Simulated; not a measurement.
## MgO (001) on Cr(100): work function and capacitance

How does MgO (001) on Cr(100) act as a gate dielectric or work-function layer?

Calculated with an electronic-structure code; plane-wave DFT, r2SCAN-D4, built-in PAW, in the first sound run; inputs show where later runs differ.

### Step 1. The starting structure

The cell holds 5 atoms: 5 Cr. Its edges and angles: a = 2.977 Å, b = 2.977 Å, c = 23.609 Å, α = 90.0°, β = 90.0°, γ = 90.0°. Vacuum lies along c.

As a file:

```cif
data_structure
_symmetry_space_group_name_H-M 'P 1'
_symmetry_Int_Tables_number 1
_cell_length_a 2.9769
_cell_length_b 2.9769
_cell_length_c 23.6095
_cell_angle_alpha 90.000
_cell_angle_beta 90.000
_cell_angle_gamma 90.000
_cell_volume 209.23
loop_
_atom_site_label
_atom_site_type_symbol
_atom_site_fract_x
_atom_site_fract_y
_atom_site_fract_z
_atom_site_occupancy
Cr1 Cr 0.00000 0.00000 0.38120 1
Cr2 Cr 0.50000 0.50000 0.44060 1
Cr3 Cr 0.00000 0.00000 0.50000 1
Cr4 Cr 0.50000 0.50000 0.55940 1
Cr5 Cr 0.00000 0.00000 0.61880 1
```

### Step 2. The bare metal

The metal alone, strained to the film's lattice, gives the work function from which the change is counted. The dipole correction removes the false field that a one-sided slab makes across the periodic vacuum, so each face gets a flat vacuum level of its own.

Contents of input.yaml:

```yaml
crystal:
  lattice:
    - [2.97691955, 0.0, 0.0]
    - [0.0, 2.97691955, 0.0]
    - [0.0, 0.0, 23.609482469]
  atoms:
    - { symbol: Cr, position: [0.0, 0.0, 0.3812027651] }
    - { symbol: Cr, position: [0.5, 0.5, 0.4406013826] }
    - { symbol: Cr, position: [0.0, 0.0, 0.5] }
    - { symbol: Cr, position: [0.5, 0.5, 0.5593986174] }
    - { symbol: Cr, position: [0.0, 0.0, 0.6187972349] }
kpoints:
  mp_grid: { grid: [12, 12, 1] }
hamiltonian:
  xc: r2scan
  dispersion: d4
scf:
  occupations: { method: fermi_dirac, width: 0.1 }
  convergence: { dr2_threshold: 1.0e-09 }
efield:
  axis: 3
  dipole_correction: true
  ramp_position: 0.97
  ramp_width: 0.06
relax:
  f_tol: 0.01
  max_steps: 90
  constraints: [{ sites: [0, 1] }]
output:
  write_potential: true
  write_density: true
  volumetric_format: npy
```

Launch:

```sh
$ dft run input.yaml --threads 4 --pin off --max-ram 8192MiB --backend cpu --events-out ev --progress --plain --runs-dir out
```

Numbers of over 12 decimals in the logs are rounded to 6 here.

Output:

```text
Engine: dft, aarch64-unknown-linux-gnu
Pseudopotentials: kind: paw
Pseudopotential: Cr, paw, valence charge 14, recommended cutoff 500 eV (meta_gga), Cr.paw
Functional definition: r2SCAN
  parameter k0 = 0.174
  parameter k1 = 0.065
  parameter a1 = 4.9479
  exchange = r2scan_x(k0 = k0, k1 = k1, a1 = a1)
  correlation = r2scan_c
Crystal: 5 atoms, lattice volume = 209.228 Å³
Basis set: ecut = 500 eV, 5359 PW (Γ), exchange–correlation on 96×96×720 points (64 copies of the dense FFT grid, shifted against one another)
Bands: 42, of which v1, the nominal top of the filled ones, is band 35 counted from 1 (34 counted from 0)
Symmetry: 8 space group operations
k-points: 28 of 144
Non-local potential: Cr, projectors of the file, l = 0: 3, l = 1: 2, l = 2: 3, l = 3: 1
PAW form: soft (Blöchl's): semilocal exchange-correlation on the pseudo side does not see the compensation charge
PAW frozen core: Cr, regenerated for the run's functional (the file was generated under x = pbe(κ = 0.804, μ = 0.219515), c = pbe(β = 0.066725))
PAW one-centre angular grid: Cr, 590 points (default); XC on 160 Gauss nodes
Initial density: superposition of atomic densities (neutral atoms: chi_scale 0, normalization atom), corrected by the library's trained network
Initial wavefunctions: pseudopotential atomic-orbital guess
Functional: x = r2scan, c = r2scan; τ floored in thin density (d = 2e-4 eV/Å³)
SCF iter   1: F=—  HF=-16907.616200 eV  |F-HF|=—  |Δ(HF+E_count)|=         —  Δρ=1.04e-2  dr2=1.99e-1  dr2_τ=6.07e-2  ethr=1.77e-3  p=0.000 e·Å  D=5.02e-14 V/Å  ΔV_dip=-0.00 eV  dr2_dipole=6.51e-9  V_vac-E_F(+/−)=3.75/3.75 eV  ⟨swp⟩=7.6  Hψ=5048  notcnv=0
efield: sawtooth ramp at fractional position 0.9700 (set: `efield.ramp_position`, or a place that a band, a saddle search or an elastic batch's reference lends), width 0.0600; the density the first Hamiltonian is built on has a dipole p = 0.000 e·Å; the dipole correction subtracts the counter field D = 5.02e-14 V/Å, which shifts the + side's vacuum level by -0.00 eV against the − side's; the planar-averaged density in the ramp window peaks in size at 1.3e-5 e/Å³
preconditioner: auto → LDOS  [metal: Δε(μ)=0.023 eV  Ē_g=2.898 eV  σ=0.100 eV  W_gap=0.06  n_scr=44 (ndim 8)  ℏωp=14.1 eV  f_vac=0.618  D(μ)=8.86/eV (n_scr^D=72)  β→1.0]
SCF iter   2: F=—  HF=-16907.701491 eV  |F-HF|=—  |Δ(HF+E_count)|=   8.53e-2  Δρ=1.44e-2  dr2=3.19e-1  dr2_τ=1.13e-2  ethr=2.84e-4  p=0.000 e·Å  D=3.47e-6 V/Å  ΔV_dip=-0.00 eV  dr2_dipole=8.70e-8  V_vac-E_F(+/−)=3.84/3.84 eV  ⟨swp⟩=9.2  Hψ=9851  notcnv=0
automatic band count: the SCF goes on with 49 bands, as 42 were too few: the levels above may hold too much charge
SCF iter   3: F=—  HF=-16907.615733 eV  |F-HF|=—  |Δ(HF+E_count)|=   8.58e-2  Δρ=3.89e-3  dr2=3.19e-2  dr2_τ=1.54e-3  ethr=2.84e-4  p=0.000 e·Å  D=2.95e-6 V/Å  ΔV_dip=-0.00 eV  dr2_dipole=5.16e-9  V_vac-E_F(+/−)=3.83/3.83 eV  ⟨swp⟩=2.8  Hψ=2918  notcnv=0
SCF iter   4: F=—  HF=-16907.613469 eV  |F-HF|=—  |Δ(HF+E_count)|=   2.26e-3  Δρ=1.50e-3  dr2=4.72e-3  dr2_τ=1.76e-4  ethr=4.55e-5  p=0.000 e·Å  D=2.74e-6 V/Å  ΔV_dip=-0.00 eV  dr2_dipole=3.74e-10  V_vac-E_F(+/−)=3.84/3.84 eV  ⟨swp⟩=2.5  Hψ=2589  notcnv=0
SCF iter   5: F=—  HF=-16907.614352 eV  |F-HF|=—  |Δ(HF+E_count)|=   8.83e-4  Δρ=5.84e-4  dr2=7.35e-4  dr2_τ=2.39e-5  ethr=6.74e-6  p=-0.000 e·Å  D=-8.66e-8 V/Å  ΔV_dip=0.00 eV  dr2_dipole=4.58e-9  V_vac-E_F(+/−)=3.88/3.88 eV  ⟨swp⟩=2.2  Hψ=1789  notcnv=0
SCF iter   6: F=—  HF=-16907.614436 eV  |F-HF|=—  |Δ(HF+E_count)|=   8.33e-5  Δρ=1.84e-4  dr2=9.14e-5  dr2_τ=3.39e-6  ethr=1.05e-6  p=-0.000 e·Å  D=-1.83e-7 V/Å  ΔV_dip=0.00 eV  dr2_dipole=9.96e-10  V_vac-E_F(+/−)=3.90/3.90 eV  ⟨swp⟩=2.2  Hψ=1882  notcnv=0
SCF iter   7: F=—  HF=-16907.614491 eV  |F-HF|=—  |Δ(HF+E_count)|=   5.51e-5  Δρ=1.55e-4  dr2=6.52e-5  dr2_τ=1.38e-6  ethr=1.31e-7  p=-0.000 e·Å  D=-5.97e-9 V/Å  ΔV_dip=0.00 eV  dr2_dipole=3.53e-11  V_vac-E_F(+/−)=3.91/3.91 eV  ⟨swp⟩=3.2  Hψ=2574  notcnv=0
SCF iter   8: F=—  HF=-16907.614492 eV  |F-HF|=—  |Δ(HF+E_count)|=   1.20e-6  Δρ=3.00e-5  dr2=4.43e-6  dr2_τ=7.51e-8  ethr=9.31e-8  p=0.000 e·Å  D=4.64e-8 V/Å  ΔV_dip=-0.00 eV  dr2_dipole=8.58e-11  V_vac-E_F(+/−)=3.92/3.92 eV  ⟨swp⟩=2.0  Hψ=1699  notcnv=0
SCF iter   9: F=—  HF=-16907.614537 eV  |F-HF|=—  |Δ(HF+E_count)|=   4.53e-5  Δρ=1.47e-5  dr2=6.33e-7  dr2_τ=1.34e-8  ethr=6.33e-9  p=-0.000 e·Å  D=-1.90e-7 V/Å  ΔV_dip=0.00 eV  dr2_dipole=4.01e-11  V_vac-E_F(+/−)=3.92/3.92 eV  ⟨swp⟩=2.0  Hψ=1974  notcnv=0
SCF iter  10: F=—  HF=-16907.614538 eV  |F-HF|=—  |Δ(HF+E_count)|=   3.06e-7  Δρ=1.72e-5  dr2=8.35e-7  dr2_τ=1.98e-8  ethr=9.04e-10  p=0.000 e·Å  D=3.41e-7 V/Å  ΔV_dip=-0.00 eV  dr2_dipole=6.44e-11  V_vac-E_F(+/−)=3.92/3.92 eV  ⟨swp⟩=2.4  Hψ=2039  notcnv=0
SCF iter  11: F=—  HF=-16907.614538 eV  |F-HF|=—  |Δ(HF+E_count)|=   2.00e-8  Δρ=1.26e-5  dr2=4.05e-7  dr2_τ=1.12e-8  ethr=9.04e-10  p=-0.000 e·Å  D=-2.68e-7 V/Å  ΔV_dip=0.00 eV  dr2_dipole=4.46e-11  V_vac-E_F(+/−)=3.92/3.92 eV  ⟨swp⟩=2.2  Hψ=1902  notcnv=0
SCF iter  12: F=—  HF=-16907.614538 eV  |F-HF|=—  |Δ(HF+E_count)|=   3.03e-9  Δρ=2.49e-6  dr2=1.47e-8  dr2_τ=3.28e-10  ethr=5.78e-10  p=-0.000 e·Å  D=-8.18e-8 V/Å  ΔV_dip=0.00 eV  dr2_dipole=1.25e-11  V_vac-E_F(+/−)=3.92/3.92 eV  ⟨swp⟩=1.8  Hψ=1565  notcnv=0
SCF iter  13: F=-16907.614538 eV  HF=-16907.614538 eV  |F-HF|=1.24e-10  |Δ(HF+E_count)|=   1.27e-9  Δρ=5.41e-7  dr2=4.51e-10  dr2_τ=1.69e-11  ethr=1.43e-12  p=0.000 e·Å  D=1.42e-8 V/Å  ΔV_dip=-0.00 eV  dr2_dipole=1.48e-11  V_vac-E_F(+/−)=3.92/3.92 eV  ⟨swp⟩=7.2  Hψ=8056  notcnv=0
SCF 1 converged in 13 iterations: F = -16907.614538 eV  dr2 = 4.51e-10
  greatest PAW one-centre occupation: 1.000 electrons in one spin orbital (limit 2), on the Cr atom at site 3 (counted from 0), in its partial waves of l = 0
relax step   1: F+E_penalty+E_count = -16907.61453761 eV  Δ(F+E_penalty+E_count) = +0.000e0 eV  max|allowed force component| = 1.990e0 eV/Å  Δτ_max = 0.0000 Å  (13 SCF iters, accepted)
Bands: 49, of which v1, the nominal top of the filled ones, is band 35 counted from 1 (34 counted from 0)
Initial density: handed on by an earlier stage of this run
Initial wavefunctions: those handed on with the density
SCF iter   1: F=—  HF=-16907.787519 eV  |F-HF|=—  |Δ(HF+E_count)|=         —  Δρ=3.47e-2  dr2=7.04e0  dr2_τ=2.67e0  ethr=3.10e-3  p=0.000 e·Å  D=2.36e-7 V/Å  ΔV_dip=-0.00 eV  dr2_dipole=1.16e0  V_vac-E_F(+/−)=3.89/3.89 eV  ⟨swp⟩=4.9  Hψ=4333  notcnv=0
[...]
SCF iter   4: F=—  HF=-16907.958287 eV  |F-HF|=—  |Δ(HF+E_count)|=   1.37e-4  Δρ=4.92e-4  dr2=5.92e-4  dr2_τ=1.72e-5  ethr=4.57e-6  p=-0.005 e·Å  D=-4.57e-3 V/Å  ΔV_dip=0.11 eV  dr2_dipole=2.45e-6  V_vac-E_F(+/−)=4.05/3.94 eV  ⟨swp⟩=2.1  Hψ=1656  notcnv=0
SCF iter   5: F=—  HF=-16907.958257 eV  |F-HF|=—  |Δ(HF+E_count)|=   2.98e-5  Δρ=1.10e-4  dr2=3.15e-5  dr2_τ=6.36e-7  ethr=8.46e-7  p=-0.005 e·Å  D=-4.60e-3 V/Å  ΔV_dip=0.11 eV  dr2_dipole=5.77e-7  V_vac-E_F(+/−)=4.05/3.94 eV  ⟨swp⟩=2.0  Hψ=1811  notcnv=0
SCF iter   6: F=—  HF=-16907.958259 eV  |F-HF|=—  |Δ(HF+E_count)|=   1.86e-6  Δρ=4.60e-5  dr2=4.70e-6  dr2_τ=1.17e-7  ethr=4.50e-8  p=-0.005 e·Å  D=-4.63e-3 V/Å  ΔV_dip=0.11 eV  dr2_dipole=1.67e-7  V_vac-E_F(+/−)=4.05/3.94 eV  ⟨swp⟩=2.0  Hψ=1692  notcnv=0
SCF iter   7: F=—  HF=-16907.958326 eV  |F-HF|=—  |Δ(HF+E_count)|=   6.72e-5  Δρ=9.69e-6  dr2=7.13e-7  dr2_τ=8.17e-9  ethr=6.72e-9  p=-0.005 e·Å  D=-4.66e-3 V/Å  ΔV_dip=0.11 eV  dr2_dipole=2.25e-7  V_vac-E_F(+/−)=4.05/3.94 eV  ⟨swp⟩=2.0  Hψ=1936  notcnv=0
SCF iter   8: F=—  HF=-16907.958326 eV  |F-HF|=—  |Δ(HF+E_count)|=   1.59e-8  Δρ=7.97e-6  dr2=1.79e-7  dr2_τ=4.03e-9  ethr=1.02e-9  p=-0.005 e·Å  D=-4.67e-3 V/Å  ΔV_dip=0.11 eV  dr2_dipole=1.41e-8  V_vac-E_F(+/−)=4.05/3.94 eV  ⟨swp⟩=2.3  Hψ=1902  notcnv=0
SCF iter   9: F=—  HF=-16907.958326 eV  |F-HF|=—  |Δ(HF+E_count)|=   9.70e-9  Δρ=3.45e-6  dr2=3.43e-8  dr2_τ=8.83e-10  ethr=2.56e-10  p=-0.005 e·Å  D=-4.67e-3 V/Å  ΔV_dip=0.11 eV  dr2_dipole=1.29e-9  V_vac-E_F(+/−)=4.05/3.94 eV  ⟨swp⟩=2.2  Hψ=1905  notcnv=0
SCF iter  10: F=—  HF=-16907.958326 eV  |F-HF|=—  |Δ(HF+E_count)|=   6.13e-9  Δρ=8.94e-7  dr2=1.48e-9  dr2_τ=8.57e-11  ethr=4.90e-11  p=-0.005 e·Å  D=-4.68e-3 V/Å  ΔV_dip=0.11 eV  dr2_dipole=6.12e-11  V_vac-E_F(+/−)=4.05/3.94 eV  ⟨swp⟩=2.1  Hψ=1762  notcnv=0
SCF iter  11: F=—  HF=-16907.958326 eV  |F-HF|=—  |Δ(HF+E_count)|=   2.86e-9  Δρ=6.09e-7  dr2=1.53e-9  dr2_τ=2.32e-11  ethr=1.43e-12  p=-0.005 e·Å  D=-4.67e-3 V/Å  ΔV_dip=0.11 eV  dr2_dipole=1.38e-10  V_vac-E_F(+/−)=4.05/3.94 eV  ⟨swp⟩=8.6  Hψ=7307  notcnv=0
SCF iter  12: F=-16907.958326 eV  HF=-16907.958326 eV  |F-HF|=1.67e-10  |Δ(HF+E_count)|=  2.95e-10  Δρ=2.84e-7  dr2=2.78e-10  dr2_τ=5.63e-12  ethr=1.43e-12  p=-0.005 e·Å  D=-4.67e-3 V/Å  ΔV_dip=0.11 eV  dr2_dipole=1.59e-11  V_vac-E_F(+/−)=4.05/3.94 eV  ⟨swp⟩=6.2  Hψ=7032  notcnv=0
SCF 5 converged in 12 iterations: F = -16907.958326 eV  dr2 = 2.78e-10
relax step   5: F+E_penalty+E_count = -16907.95832646 eV  Δ(F+E_penalty+E_count) = -4.748e-4 eV  max|allowed force component| = 3.938e-3 eV/Å  Δτ_max = 0.0108 Å  (12 SCF iters, accepted)
NSCF: frozen V_eff on 28 k-points
the band table was solved once a step of the walk had ended and its energy, with any forces and stress, was formed, with the checks that follow a solve (5887 applications of the Hamiltonian). They found nothing against the state; the energy, forces and stress were not computed again (output.eigenvalues in the input reference)
iter 1 solved again at ethr=1.00e-12 eV; its pass at ethr=3.10e-3 eV (dr2=2.80e-10 eV) is discarded
SCF iter   1: F=—  HF=-16907.958326 eV  |F-HF|=—  |Δ(HF+E_count)|=         —  Δρ=2.84e-7  dr2=2.78e-10  dr2_τ=5.63e-12  ethr=1.00e-12  p=-0.005 e·Å  D=-4.67e-3 V/Å  ΔV_dip=0.11 eV  dr2_dipole=1.59e-11  V_vac-E_F(+/−)=4.05/3.94 eV  ⟨swp⟩=2.0  Hψ=5472  notcnv=0
efield: sawtooth ramp at fractional position 0.9700 (kept from the solve that this one continues, or follows in the run), width 0.0600; the density the first Hamiltonian is built on has a dipole p = -0.005 e·Å; the dipole correction subtracts the counter field D = -4.67e-3 V/Å, which shifts the + side's vacuum level by +0.11 eV against the − side's; the planar-averaged density in the ramp window peaks in size at 8.5e-7 e/Å³
preconditioner: auto → LDOS  [metal: Δε(μ)=0.015 eV  Ē_g=3.794 eV  σ=0.100 eV  W_gap=0.04  n_scr=44 (ndim 8)  ℏωp=14.1 eV  f_vac=0.629  D(μ)=8.85/eV (n_scr^D=72)  β→1.0]
SCF iter   2: F=-16907.958326 eV  HF=-16907.958326 eV  |F-HF|=6.29e-10  |Δ(HF+E_count)|=  2.18e-11  Δρ=5.34e-7  dr2=7.34e-10  dr2_τ=1.98e-11  ethr=1.00e-12  p=-0.005 e·Å  D=-4.67e-3 V/Å  ΔV_dip=0.11 eV  dr2_dipole=1.82e-12  V_vac-E_F(+/−)=4.05/3.94 eV  ⟨swp⟩=7.6  Hψ=6266  notcnv=0
SCF 6 converged in 2 iterations: F = -16907.958326 eV  dr2 = 7.34e-10
NSCF: frozen V_eff on 28 k-points
the band table was solved once a step of the walk had ended and its energy, with any forces and stress, was formed, with the checks that follow a solve (5730 applications of the Hamiltonian). They found nothing against the state; the energy, forces and stress were not computed again (output.eigenvalues in the input reference)
WARN: The output density's exchange-correlation potential varies sharply where the density is thin. Do not read a vacuum level from v_tot or v_xc, or from such a field of the output density. On a cell that repeats whose density bears no net charge and no dipole along the vacuum's axis use v_es (v_loc + v_h of the components); under efield.dipole_correction with no amplitude use v_es + v_field, which holds any externa [...]
SCF converged after 2 iterations
Free energy (F): -16907.958326 eV
Harris-Foulkes:  -16907.958326 eV  (|F-HF|=6.29e-10)
Internal energy: -16907.674597 eV  (E = F + TS)
E sigma→0 (E₀):  -16907.816462 eV
Entropy (-TS):   -0.283729 eV (-56.746 meV/atom)
Fermi energy:    2.568259 eV
Dipole field:    D = -0.004676 V/Å  (p = -0.005407 e·Å, saw-weighted, corrected)
Work function:   Φ+ = 4.0501 eV   Φ− = 3.9397 eV
Levels:          The Fermi level and band energies are counted from a zero that moves with the ramp; work functions are not
--- Per-component energies (eV) ---
  E_band       = -1966.632196
  E_kinetic    = 1708.750934
  E_local      = -108319.853985  (includes V_loc(G=0)·N_el)
  E_nonlocal   = 398.055623
  E_hartree    = 53207.074819
  E_xc         = -682.068783
  E_vxc        = -993.045947  (∫ρ·V_xc dr)
  E_paw        = -6013.423438  (= ΣΔE_a)
  E_vpaw       = -1237.847539  (= ΣTr[D̂ρ^β])
  E_aug_tail   = 0.001112  (compensation charges beyond the density's cutoff)
  E_vtau       = 63.191183  (kinetic-family band-sum trace: ∫τ·v_τ [+ j·A + Jᵃ·Aᵃ] dr)
  E_efield     = 0.000013  (sawtooth field / dipole correction)
  E_vefield    = -0.032875  (∫n·V_field dr)
  E_ewald      = 42795.735248
  E_disp       = -0.584502  (pairwise vdW)
  E_core_change = -1.361637  (= ΣΔE_core)
  E_smearing   = -0.283729  (= −TS)
  E_closure    = 0.000000  (closes the sum)
  Σ components = -16907.958326   (vs F -16907.958326, Δ=0.00e0)
--- Forces (eV/Å), atoms counted from 1 ---
  atom   1  Cr     0.00000000     0.00000000     1.76609698
  atom   2  Cr    -0.00000000     0.00000000    -1.77326678
  atom   3  Cr    -0.00000000     0.00000000     0.00022337
  atom   4  Cr    -0.00000000     0.00000000     0.00302184
  atom   5  Cr    -0.00000000     0.00000000     0.00393322
  max |Σ_I F_I| component: 8.62e-6 eV/Å
--- Band table (eV; the first three rows and the last of 28) ---
  k-point 0: bands = [... 31 lower, 1.9250, 1.9923, 1.9923, 2.4356, 2.4356, 2.4527, 2.4661, 3.1935, ... 10 higher]
  k-point 1: bands = [... 31 lower, 1.8800, 2.1278, 2.3197, 2.3526, 2.4193, 2.4367, 2.7361, 2.9562, ... 10 higher]
  k-point 2: bands = [... 31 lower, 1.6298, 2.0533, 2.1676, 2.3453, 2.7165, 2.8159, 2.8488, 3.1175, ... 10 higher]
  k-point 27: bands = [... 31 lower, 1.3818, 1.3818, 2.9850, 3.3904, 3.5449, 3.5449, 3.5883, 4.0879, ... 10 higher]
--- Relaxed structure (5 steps of the walk, 5 accepted, 0 SCFs on fresh bases) ---
  F+E_penalty+E_count = -16907.95832646 eV   max|allowed force component| = 3.938e-3 eV/Å
  atoms:
    - { symbol: Cr, position: [0.0, 0.0, 0.3812027651] }
    - { symbol: Cr, position: [0.5, 0.5, 0.4406013826] }
    - { symbol: Cr, position: [0, 0.0, 0.495241] }
    - { symbol: Cr, position: [0.5, 0.5, 0.557692] }
    - { symbol: Cr, position: [0, 0.0, 0.603976] }
```

Run time: 84 s. Hardware: 4 threads of Arm Neoverse V2, shared host; peak memory 1.1 GiB; 5.4 min of CPU time.

This run has no spin polarisation, although Cr can carry a moment.

Relaxation path:

```
step  energy less that of the first step (eV)  largest force component (eV/Å)
   1                                   0.0000                          1.9901
   2                                  -0.2748                          0.7708
   3                                  -0.3426                          0.1262
   4                                  -0.3433                          0.0922
   5                                  -0.3438                          0.0039
```

Forces are held to the 8 operations that the run works with; a distortion that breaks them can't arise in this run.

The atoms that moved most (Å):

```
atom     dx     dy      dz  length
 Cr5  0.000  0.000  -0.350   0.350
 Cr3  0.000  0.000  -0.112   0.112
 Cr4  0.000  0.000  -0.040   0.040
```

The relaxed structure:

```cif
data_structure
_symmetry_space_group_name_H-M 'P 1'
_symmetry_Int_Tables_number 1
_cell_length_a 2.9769
_cell_length_b 2.9769
_cell_length_c 23.6095
_cell_angle_alpha 90.000
_cell_angle_beta 90.000
_cell_angle_gamma 90.000
_cell_volume 209.23
loop_
_atom_site_label
_atom_site_type_symbol
_atom_site_fract_x
_atom_site_fract_y
_atom_site_fract_z
_atom_site_occupancy
Cr1 Cr 0.00000 0.00000 0.38120 1
Cr2 Cr 0.50000 0.50000 0.44060 1
Cr3 Cr 0.00000 0.00000 0.49524 1
Cr4 Cr 0.50000 0.50000 0.55769 1
Cr5 Cr 0.00000 0.00000 0.60398 1
```

This step gave:

| Property | Result |
| --- | --- |
| energy at zero smearing | -16907.8165 eV |
| work function, upper face | 4.050 eV |
| work function, lower face | 3.940 eV |
| dipole along the normal | -0.005407 e·Å |
| step between the vacuum levels | 0.1104 eV |

Running mean over 1.402 and then 2.105 Å of the planar mean; the ramp of the sawtooth is left out. Table of electron's electrostatic potential energy less the Fermi level by z:

```
z (Å)  electron's electrostatic potential energy less the Fermi level (eV)
    4                                                                 3.94
    5                                                                 3.92
    6                                                                 3.80
    7                                                                 2.74
    8                                                                -1.58
    9                                                                -6.84
   10                                                                -9.35
   11                                                                -9.77
   12                                                                -9.44
   13                                                                -10.1
   14                                                                -9.28
   15                                                                -3.49
   16                                                                 2.12
   17                                                                 3.83
   18                                                                 4.03
   19                                                                 4.05
   20                                                                 4.05
```

The relaxation took 5 steps and lowered the energy by 0.34 eV; the largest force on the free atoms ends at 0.0039 eV/Å.

The work function of the upper face is 4.05 eV.

[end of part 1 of 5]

[Logs are printed without paths, hosts, clocks, repeated set-up lines and the standing remarks that a program may print on its own settings, such as how far it seeks lower states.]

[Hosts, paths, dates, database ids (printed as entryN), source tags and the programs' standing remarks are cut or masked in the printed files.]

[Maps of the electrostatic potential energy from the program leave out the sawtooth potential of an applied field or a dipole correction, so their vacuum need not be flat; planar profiles and work functions include it.]
